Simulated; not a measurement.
## Y on Pd(100): change of the work function

How does Y on the hollow site change the work function of Pd(100) as the layer fills?

Program: an electronic-structure code. Level of theory: plane-wave DFT, PBEsol, built-in PAW, in the first sound run; inputs show where later runs differ. Results are calculated unless marked as measured.

### Step 1. Set-up

The cell holds 4 atoms: 4 Pd. Cell: a = 2.751 Å, b = 2.751 Å, c = 23.835 Å, α = 90.0°, β = 90.0°, γ = 90.0°. Vacuum lies along c.

### Step 2. The clean slab

The bare slab comes first, as the zero from which every change is counted. The two lowest layers are held at bulk places and the upper ones relax. The dipole correction removes the false field that a one-sided slab makes across the periodic vacuum, so each face gets a flat vacuum level of its own.

Contents of input.yaml:

```yaml
crystal:
  lattice:
    - [2.7506453788, 0.0, 0.0]
    - [0.0, 2.7506453788, 0.0]
    - [0.0, 0.0, 23.835]
  atoms:
    - { symbol: Pd, position: [0.5, 0.5, 0.3775959723] }
    - { symbol: Pd, position: [0.0, 0.0, 0.4591986574] }
    - { symbol: Pd, position: [0.5, 0.5, 0.5408013426] }
    - { symbol: Pd, position: [0.0, 0.0, 0.6224040277] }
kpoints:
  mp_grid: { grid: [11, 11, 1] }
hamiltonian:
  xc: pbesol
scf:
  occupations: { method: fermi_dirac, width: 0.1 }
  convergence: { dr2_threshold: 1.0e-08 }
efield:
  axis: 3
  dipole_correction: true
  ramp_position: 0.97
  ramp_width: 0.06
relax:
  f_tol: 0.02
  max_steps: 60
  constraints: [{ sites: [0, 1] }]
output:
  write_potential: true
  write_density: true
  volumetric_format: npy
```

Run with:

```console
$ dft run input.yaml --threads 4 --pin off --max-ram 12288MiB --backend cpu --events-out ev --progress --plain --runs-dir out
```

Numbers of over 12 decimals in the logs are rounded to 6 here.

Output:

```text
Engine: dft, aarch64-unknown-linux-gnu
Pseudopotentials: kind: paw
Pseudopotential: Pd, paw, valence charge 18, recommended cutoff 420 eV (normal), Pd.paw
Functional definition: PBEsol
  exchange = pbesol_x
  correlation = pbesol_c
Crystal: 4 atoms, lattice volume = 180.337 Å³
Basis set: ecut = 420 eV, 3579 PW (Γ), exchange–correlation on 40×40×320 points (8 copies of the dense FFT grid, shifted against one another)
Bands: 44, of which v1, the nominal top of the filled ones, is band 36 counted from 1 (35 counted from 0)
Symmetry: 8 space group operations
k-points: 21 of 121
Non-local potential: Pd, projectors of the file, l = 0: 2, l = 1: 2, l = 2: 2, l = 3: 1
PAW form: soft (Blöchl's): semilocal exchange-correlation on the pseudo side does not see the compensation charge
PAW frozen core: Pd, regenerated for the run's functional, and the local potential with it (the file was generated under x = pbe(κ = 0.804, μ = 0.219515), c = pbe(β = 0.066725))
PAW one-centre angular grid: Pd, 590 points (default); XC on 64 Gauss nodes
Initial density: superposition of atomic densities (neutral atoms: chi_scale 0, normalization atom), corrected by the library's trained network
Initial wavefunctions: pseudopotential atomic-orbital guess
Functional: x = pbesol(κ = 0.804, μ = 0.123457), c = pbesol(β = 0.046)
SCF iter   1: F=—  HF=-27624.940933 eV  |F-HF|=—  |Δ(HF+E_count)|=         —  Δρ=1.12e-2  dr2=9.31e-1  ethr=1.77e-3  p=0.000 e·Å  D=1.08e-13 V/Å  ΔV_dip=-0.00 eV  dr2_dipole=1.63e-7  V_vac-E_F(+/−)=4.81/4.81 eV  ⟨swp⟩=9.0  Hψ=4288  notcnv=0  defer=10
efield: sawtooth ramp at fractional position 0.9700 (set: `efield.ramp_position`, or a place that a band, a saddle search or an elastic batch's reference lends), width 0.0600; the density the first Hamiltonian is built on has a dipole p = 0.000 e·Å; the dipole correction subtracts the counter field D = 1.08e-13 V/Å, which shifts the + side's vacuum level by -0.00 eV against the − side's; the planar-averaged density in the ramp window peaks in size at 7.1e-6 e/Å³
preconditioner: auto → LDOS  [metal: Δε(μ)=0.005 eV  Ē_g=7.024 eV  σ=0.100 eV  W_gap=0.01  n_scr=28 (ndim 8)  ℏωp=17.5 eV  f_vac=0.617  D(μ)=8.24/eV (n_scr^D=72)  β→1.0]
SCF iter   2: F=—  HF=-27624.913954 eV  |F-HF|=—  |Δ(HF+E_count)|=   2.70e-2  Δρ=9.93e-3  dr2=2.17e-1  ethr=1.29e-3  p=0.000 e·Å  D=1.48e-5 V/Å  ΔV_dip=-0.00 eV  dr2_dipole=3.61e-7  V_vac-E_F(+/−)=5.26/5.26 eV  ⟨swp⟩=3.0  Hψ=1589  notcnv=0  defer=26
SCF iter   3: F=—  HF=-27624.889187 eV  |F-HF|=—  |Δ(HF+E_count)|=   2.48e-2  Δρ=3.51e-3  dr2=9.78e-2  ethr=3.01e-4  p=0.000 e·Å  D=2.71e-6 V/Å  ΔV_dip=-0.00 eV  dr2_dipole=4.24e-8  V_vac-E_F(+/−)=5.13/5.13 eV  ⟨swp⟩=2.0  Hψ=1383  notcnv=0  defer=26
SCF iter   4: F=—  HF=-27624.886082 eV  |F-HF|=—  |Δ(HF+E_count)|=   3.11e-3  Δρ=8.57e-4  dr2=2.30e-3  ethr=1.36e-4  p=0.000 e·Å  D=3.38e-6 V/Å  ΔV_dip=-0.00 eV  dr2_dipole=1.06e-8  V_vac-E_F(+/−)=5.21/5.21 eV  ⟨swp⟩=1.8  Hψ=934  notcnv=0  defer=26
SCF iter   5: F=—  HF=-27624.886265 eV  |F-HF|=—  |Δ(HF+E_count)|=   1.83e-4  Δρ=3.27e-4  dr2=2.90e-4  ethr=3.19e-6  p=0.000 e·Å  D=2.05e-6 V/Å  ΔV_dip=-0.00 eV  dr2_dipole=1.83e-9  V_vac-E_F(+/−)=5.22/5.22 eV  ⟨swp⟩=2.0  Hψ=1391  notcnv=0  defer=26
SCF iter   6: F=—  HF=-27624.886338 eV  |F-HF|=—  |Δ(HF+E_count)|=   7.39e-5  Δρ=6.45e-5  dr2=6.96e-6  ethr=4.03e-7  p=-0.000 e·Å  D=-3.49e-8 V/Å  ΔV_dip=0.00 eV  dr2_dipole=4.15e-12  V_vac-E_F(+/−)=5.22/5.22 eV  ⟨swp⟩=2.0  Hψ=1266  notcnv=0  defer=26
SCF iter   7: F=—  HF=-27624.886394 eV  |F-HF|=—  |Δ(HF+E_count)|=   5.60e-5  Δρ=1.93e-5  dr2=7.74e-7  ethr=9.66e-9  p=0.000 e·Å  D=2.79e-7 V/Å  ΔV_dip=-0.00 eV  dr2_dipole=7.44e-12  V_vac-E_F(+/−)=5.22/5.22 eV  ⟨swp⟩=2.3  Hψ=1531  notcnv=0  defer=26
SCF iter   8: F=—  HF=-27624.886395 eV  |F-HF|=—  |Δ(HF+E_count)|=   9.25e-7  Δρ=8.72e-6  dr2=3.63e-7  ethr=1.08e-9  p=-0.000 e·Å  D=-2.20e-7 V/Å  ΔV_dip=0.00 eV  dr2_dipole=1.13e-12  V_vac-E_F(+/−)=5.21/5.21 eV  ⟨swp⟩=2.7  Hψ=1579  notcnv=0  defer=26
SCF iter   9: F=—  HF=-27624.886395 eV  |F-HF|=—  |Δ(HF+E_count)|=   3.61e-8  Δρ=3.93e-6  dr2=3.49e-8  ethr=5.04e-10  p=0.000 e·Å  D=8.52e-8 V/Å  ΔV_dip=-0.00 eV  dr2_dipole=1.18e-15  V_vac-E_F(+/−)=5.21/5.21 eV  ⟨swp⟩=2.0  Hψ=1332  notcnv=0  defer=26
SCF iter  10: F=-27624.886395 eV  HF=-27624.886395 eV  |F-HF|=3.66e-9  |Δ(HF+E_count)|=   5.09e-9  Δρ=7.55e-7  dr2=9.64e-10  ethr=1.39e-11  p=0.000 e·Å  D=2.38e-8 V/Å  ΔV_dip=-0.00 eV  dr2_dipole=1.60e-13  V_vac-E_F(+/−)=5.21/5.21 eV  ⟨swp⟩=9.8  Hψ=6326  notcnv=0
SCF 1 converged in 10 iterations: F = -27624.886395 eV  dr2 = 9.64e-10
  greatest PAW one-centre occupation: 0.999 electrons in one spin orbital (limit 2), on the Pd atom at site 3 (counted from 0), in its partial waves of l = 0
relax step   1: F+E_penalty+E_count = -27624.88639536 eV  Δ(F+E_penalty+E_count) = +0.000e0 eV  max|allowed force component| = 2.690e-1 eV/Å  Δτ_max = 0.0000 Å  (10 SCF iters, accepted)
Initial density: handed on by an earlier stage of this run
Initial wavefunctions: those handed on with the density
iter 1 solved again at ethr=8.92e-4 eV; its pass at ethr=3.10e-3 eV (dr2=6.42e-1 eV) is discarded
SCF iter   1: F=—  HF=-27624.923388 eV  |F-HF|=—  |Δ(HF+E_count)|=         —  Δρ=9.00e-3  dr2=5.37e-1  ethr=8.92e-4  p=-0.000 e·Å  D=-3.14e-7 V/Å  ΔV_dip=0.00 eV  dr2_dipole=1.13e-1  V_vac-E_F(+/−)=5.17/5.17 eV  ⟨swp⟩=1.0  Hψ=3288  notcnv=0  defer=26
efield: sawtooth ramp at fractional position 0.9700 (set: `efield.ramp_position`, or a place that a band, a saddle search or an elastic batch's reference lends), width 0.0600; the density the first Hamiltonian is built on has a dipole p = -0.000 e·Å; the dipole correction subtracts the counter field D = -3.14e-7 V/Å, which shifts the + side's vacuum level by +0.00 eV against the − side's; the planar-averaged density in the ramp window peaks in size at 1.1e-6 e/Å³
preconditioner: auto → LDOS  [metal: Δε(μ)=0.023 eV  Ē_g=7.237 eV  σ=0.100 eV  W_gap=0.06  n_scr=28 (ndim 8)  ℏωp=17.5 eV  f_vac=0.620  D(μ)=7.98/eV (n_scr^D=72)  β→1.0]
SCF iter   2: F=—  HF=-27624.919607 eV  |F-HF|=—  |Δ(HF+E_count)|=   3.78e-3  Δρ=5.33e-3  dr2=1.88e-1  ethr=7.46e-4  p=-0.010 e·Å  D=-1.02e-2 V/Å  ΔV_dip=0.24 eV  dr2_dipole=3.86e-2  V_vac-E_F(+/−)=5.45/5.21 eV  ⟨swp⟩=2.1  Hψ=1402  notcnv=0  defer=26
SCF iter   3: F=—  HF=-27624.895070 eV  |F-HF|=—  |Δ(HF+E_count)|=   2.45e-2  Δρ=1.78e-3  dr2=2.34e-2  ethr=2.61e-4  p=0.000 e·Å  D=1.36e-4 V/Å  ΔV_dip=-0.00 eV  dr2_dipole=4.69e-3  V_vac-E_F(+/−)=5.20/5.21 eV  ⟨swp⟩=2.1  Hψ=1428  notcnv=0  defer=26
[...]
SCF iter  10: F=—  HF=-27624.893848 eV  |F-HF|=—  |Δ(HF+E_count)|=   3.11e-7  Δρ=3.47e-6  dr2=5.66e-8  ethr=2.55e-10  p=0.000 e·Å  D=1.49e-4 V/Å  ΔV_dip=-0.00 eV  dr2_dipole=4.00e-11  V_vac-E_F(+/−)=5.20/5.21 eV  ⟨swp⟩=2.1  Hψ=1167  notcnv=0  defer=26
SCF iter  11: F=—  HF=-27624.893848 eV  |F-HF|=—  |Δ(HF+E_count)|=   4.85e-8  Δρ=2.14e-6  dr2=1.43e-8  ethr=7.86e-11  p=0.000 e·Å  D=1.52e-4 V/Å  ΔV_dip=-0.00 eV  dr2_dipole=2.13e-13  V_vac-E_F(+/−)=5.20/5.21 eV  ⟨swp⟩=1.6  Hψ=1042  notcnv=0  defer=26
SCF iter  12: F=-27624.893848 eV  HF=-27624.893848 eV  |F-HF|=1.59e-9  |Δ(HF+E_count)|=   1.08e-8  Δρ=7.16e-7  dr2=2.67e-9  ethr=1.39e-11  p=0.000 e·Å  D=1.51e-4 V/Å  ΔV_dip=-0.00 eV  dr2_dipole=5.56e-10  V_vac-E_F(+/−)=5.20/5.21 eV  ⟨swp⟩=9.1  Hψ=5779  notcnv=0
SCF 2 converged in 12 iterations: F = -27624.893848 eV  dr2 = 2.67e-9
relax step   2: F+E_penalty+E_count = -27624.89384785 eV  Δ(F+E_penalty+E_count) = -7.452e-3 eV  max|allowed force component| = 1.232e-1 eV/Å  Δτ_max = 0.1084 Å  (12 SCF iters, accepted)
SCF iter   1: F=—  HF=-27624.897301 eV  |F-HF|=—  |Δ(HF+E_count)|=         —  Δρ=2.13e-3  dr2=2.18e-2  ethr=5.67e-4  p=0.000 e·Å  D=1.51e-4 V/Å  ΔV_dip=-0.00 eV  dr2_dipole=3.58e-3  V_vac-E_F(+/−)=5.21/5.22 eV  ⟨swp⟩=3.1  Hψ=1827  notcnv=0  defer=24
efield: sawtooth ramp at fractional position 0.9700 (set: `efield.ramp_position`, or a place that a band, a saddle search or an elastic batch's reference lends), width 0.0600; the density the first Hamiltonian is built on has a dipole p = 0.000 e·Å; the dipole correction subtracts the counter field D = 1.51e-4 V/Å, which shifts the + side's vacuum level by -0.00 eV against the − side's; the planar-averaged density in the ramp window peaks in size at 2.2e-6 e/Å³
preconditioner: auto → LDOS  [metal: Δε(μ)=0.014 eV  Ē_g=7.299 eV  σ=0.100 eV  W_gap=0.04  n_scr=28 (ndim 8)  ℏωp=17.5 eV  f_vac=0.620  D(μ)=8.13/eV (n_scr^D=72)  β→1.0]
SCF iter   2: F=—  HF=-27624.897366 eV  |F-HF|=—  |Δ(HF+E_count)|=   6.51e-5  Δρ=1.47e-3  dr2=1.39e-2  ethr=3.03e-5  p=0.003 e·Å  D=3.10e-3 V/Å  ΔV_dip=-0.07 eV  dr2_dipole=2.92e-3  V_vac-E_F(+/−)=5.14/5.21 eV  ⟨swp⟩=2.0  Hψ=1631  notcnv=0  defer=24
SCF iter   3: F=—  HF=-27624.895435 eV  |F-HF|=—  |Δ(HF+E_count)|=   1.93e-3  Δρ=4.10e-4  dr2=1.77e-3  ethr=1.93e-5  p=0.000 e·Å  D=3.06e-4 V/Å  ΔV_dip=-0.01 eV  dr2_dipole=4.56e-4  V_vac-E_F(+/−)=5.20/5.21 eV  ⟨swp⟩=2.0  Hψ=1362  notcnv=0  defer=24
SCF iter   4: F=—  HF=-27624.895399 eV  |F-HF|=—  |Δ(HF+E_count)|=   3.57e-5  Δρ=2.11e-4  dr2=1.35e-4  ethr=2.46e-6  p=0.000 e·Å  D=1.42e-4 V/Å  ΔV_dip=-0.00 eV  dr2_dipole=2.89e-6  V_vac-E_F(+/−)=5.21/5.21 eV  ⟨swp⟩=2.1  Hψ=1289  notcnv=0  defer=24
SCF iter   5: F=—  HF=-27624.895375 eV  |F-HF|=—  |Δ(HF+E_count)|=   2.44e-5  Δρ=4.78e-5  dr2=1.39e-5  ethr=1.88e-7  p=0.000 e·Å  D=1.24e-4 V/Å  ΔV_dip=-0.00 eV  dr2_dipole=1.55e-6  V_vac-E_F(+/−)=5.21/5.21 eV  ⟨swp⟩=2.2  Hψ=1378  notcnv=0  defer=24
SCF iter   6: F=—  HF=-27624.895420 eV  |F-HF|=—  |Δ(HF+E_count)|=   4.53e-5  Δρ=2.61e-5  dr2=3.91e-6  ethr=1.93e-8  p=0.000 e·Å  D=1.06e-4 V/Å  ΔV_dip=-0.00 eV  dr2_dipole=2.32e-8  V_vac-E_F(+/−)=5.21/5.21 eV  ⟨swp⟩=2.0  Hψ=1226  notcnv=0  defer=24
SCF iter   7: F=—  HF=-27624.895412 eV  |F-HF|=—  |Δ(HF+E_count)|=   8.09e-6  Δρ=1.34e-5  dr2=1.21e-6  ethr=5.43e-9  p=0.000 e·Å  D=1.18e-4 V/Å  ΔV_dip=-0.00 eV  dr2_dipole=4.51e-10  V_vac-E_F(+/−)=5.21/5.21 eV  ⟨swp⟩=1.5  Hψ=983  notcnv=0  defer=24
SCF iter   8: F=—  HF=-27624.895412 eV  |F-HF|=—  |Δ(HF+E_count)|=   8.61e-8  Δρ=4.38e-6  dr2=1.25e-7  ethr=1.68e-9  p=0.000 e·Å  D=1.30e-4 V/Å  ΔV_dip=-0.00 eV  dr2_dipole=8.65e-9  V_vac-E_F(+/−)=5.21/5.21 eV  ⟨swp⟩=1.3  Hψ=909  notcnv=0  defer=24
SCF iter   9: F=—  HF=-27624.895412 eV  |F-HF|=—  |Δ(HF+E_count)|=   1.18e-7  Δρ=1.53e-6  dr2=1.01e-8  ethr=1.74e-10  p=0.000 e·Å  D=1.28e-4 V/Å  ΔV_dip=-0.00 eV  dr2_dipole=6.98e-10  V_vac-E_F(+/−)=5.21/5.21 eV  ⟨swp⟩=1.8  Hψ=1077  notcnv=0  defer=24
SCF iter  10: F=-27624.895412 eV  HF=-27624.895412 eV  |F-HF|=6.72e-9  |Δ(HF+E_count)|=   4.30e-8  Δρ=6.45e-7  dr2=1.72e-9  ethr=1.39e-11  p=0.000 e·Å  D=1.26e-4 V/Å  ΔV_dip=-0.00 eV  dr2_dipole=1.25e-11  V_vac-E_F(+/−)=5.21/5.21 eV  ⟨swp⟩=9.0  Hψ=5612  notcnv=0
SCF 3 converged in 10 iterations: F = -27624.895412 eV  dr2 = 1.72e-9
relax step   3: F+E_penalty+E_count = -27624.89541214 eV  Δ(F+E_penalty+E_count) = -1.564e-3 eV  max|allowed force component| = 4.191e-3 eV/Å  Δτ_max = 0.0300 Å  (10 SCF iters, accepted)
NSCF: frozen V_eff on 21 k-points
the band table was solved once a step of the walk had ended and its energy, with any forces and stress, was formed, with the checks that follow a solve (5291 applications of the Hamiltonian). They found nothing against the state; the energy, forces and stress were not computed again (output.eigenvalues in the input reference)
WARN: The input density's exchange-correlation potential varies sharply where the density is thin. Do not read a vacuum level from v_tot or v_xc, or from such a field of the output density. On a cell that repeats whose density bears no net charge and no dipole along the vacuum's axis use v_es (v_loc + v_h of the components); under efield.dipole_correction with no amplitude use v_es + v_field, which holds any external [...]
SCF converged after 10 iterations
Free energy (F): -27624.895412 eV
Harris-Foulkes:  -27624.895412 eV  (|F-HF|=6.72e-9)
Internal energy: -27624.640001 eV  (E = F + TS)
E sigma→0 (E₀):  -27624.767707 eV
Entropy (-TS):   -0.255411 eV (-63.853 meV/atom)
Fermi energy:    2.949306 eV
Dipole field:    D = 0.000131 V/Å  (p = 0.000130 e·Å, saw-weighted, corrected)
Work function:   Φ+ = 5.2069 eV   Φ− = 5.2100 eV
Levels:          The Fermi level and band energies are counted from a zero that moves with the ramp; work functions are not
--- Per-component energies (eV) ---
  E_band       = -1744.865633
  E_kinetic    = 2052.579945
  E_local      = -122395.742010  (includes V_loc(G=0)·N_el)
  E_nonlocal   = 879.104741
  E_hartree    = 59939.956080
  E_xc         = -667.570051
  E_vxc        = -840.392540  (∫ρ·V_xc dr)
  E_paw        = -14740.582390  (= ΣΔE_a)
  E_vpaw       = -1320.326790  (= ΣTr[D̂ρ^β])
  E_aug_tail   = 0.000908  (compensation charges beyond the density's cutoff)
  E_efield     = 0.000000  (sawtooth field / dipole correction)
  E_vefield    = 0.000250  (∫n·V_field dr)
  E_ewald      = 47306.402681
  E_core_change = 1.210096  (= ΣΔE_core)
  E_smearing   = -0.255411  (= −TS)
  E_closure    = -0.000000  (closes the sum)
  Σ components = -27624.895412   (vs F -27624.895412, Δ=0.00e0)
--- Forces (eV/Å), atoms counted from 1 ---
  atom   1  Pd    -0.00000000     0.00000000     0.26155785
  atom   2  Pd     0.00000000     0.00000000    -0.26246850
  atom   3  Pd     0.00000000     0.00000000    -0.00328616
  atom   4  Pd     0.00000000     0.00000000     0.00419135
  max |Σ_I F_I| component: 5.46e-6 eV/Å
--- Band table (eV; the first three rows and the last of 21) ---
  k-point 0: bands = [... 32 lower, 2.2768, 2.3480, 2.3480, 2.7761, 2.9406, 3.0551, 3.0551, 4.0958, ... 4 higher]
  k-point 1: bands = [... 32 lower, 2.0819, 2.1700, 2.5429, 2.6378, 2.7955, 2.8623, 3.0992, 4.5355, ... 4 higher]
  k-point 2: bands = [... 32 lower, 1.8143, 1.9334, 2.4336, 2.4632, 2.8648, 3.0845, 3.1889, 5.4151, ... 4 higher]
  k-point 20: bands = [... 32 lower, 3.0017, 3.0912, 3.3902, 3.4638, 6.7386, 7.5912, 9.0314, 9.9635, ... 4 higher]
--- Relaxed structure (3 steps of the walk, 3 accepted, 0 SCFs on fresh bases) ---
  F+E_penalty+E_count = -27624.89541214 eV   max|allowed force component| = 4.191e-3 eV/Å
  atoms:
    - { symbol: Pd, position: [0.5, 0.5, 0.377596] }
    - { symbol: Pd, position: [0.0, 0.0, 0.459199] }
    - { symbol: Pd, position: [0.5, 0.5, 0.539633] }
    - { symbol: Pd, position: [0, 0.0, 0.619115] }
```

It took 15 s on 4 threads of Arm Neoverse V1, shared host; peak memory 0.5 GiB; 58 s of CPU time.

Relaxation path:

```tsv
step	energy less that of the first step (eV)	largest force component (eV/Å)
1	0.0000	0.2690
2	-0.0075	0.1232
3	-0.0090	0.0042
```

The run keeps the 8 symmetry operations that it works with, so distortions that break them were not tested.

The atoms that moved most (Å):

```tsv
atom	dx	dy	dz	length
Pd4	0.000	0.000	-0.078	0.078
Pd3	0.000	0.000	-0.028	0.028
```

Final coordinates:

```xyz
4
Lattice="2.7506 0.0000 0.0000 0.0000 2.7506 0.0000 0.0000 0.0000 23.8350" Properties=species:S:1:pos:R:3
Pd    1.3753    1.3753    9.0000
Pd    0.0000    0.0000   10.9450
Pd    1.3753    1.3753   12.8622
Pd    0.0000    0.0000   14.7566
```

This step gave:

```yaml
energy_at_zero_smearing: -27624.7677 eV
work_function_upper_face: 5.207 eV
dipole_along_the_normal: 1.30e-4 e·Å
```

Running mean over 1.945 Å of the planar mean; the ramp of the sawtooth is left out. Table of electron's electrostatic potential energy less the Fermi level by z:

```tsv
z (Å)	electron's electrostatic potential energy less the Fermi level (eV)
3.0	5.21
3.5	5.21
4.0	5.21
4.5	5.21
5.0	5.21
5.5	5.20
6.0	5.17
6.5	5.07
7.0	4.66
7.5	2.83
8.0	-1.58
8.5	-6.13
9.0	-8.00
9.5	-8.33
10.0	-8.40
10.5	-8.48
11.0	-8.61
11.5	-8.81
12.0	-8.89
12.5	-8.77
13.0	-8.72
13.5	-8.90
14.0	-8.90
14.5	-8.48
15.0	-7.49
15.5	-4.19
16.0	0.809
16.5	4.02
17.0	4.92
17.5	5.13
18.0	5.19
18.5	5.20
19.0	5.21
19.5	5.21
20.0	5.21
20.5	5.21
```

The relaxation took 3 steps and lowered the energy by 0.0090 eV; the largest force on the free atoms ends at 0.0042 eV/Å.

The work function of the upper face is 5.21 eV.

[end of part 1 of 4]

[Logs are printed without paths, hosts, clocks, repeated set-up lines and the standing remarks that a program may print on its own settings, such as how far it seeks lower states.]

[Hosts, paths, dates, database ids (printed as entryN), source tags and the programs' standing remarks are cut or masked in the printed files.]

[Maps of the electrostatic potential energy from the program leave out the sawtooth potential of an applied field or a dipole correction, so their vacuum need not be flat; planar profiles and work functions include it.]
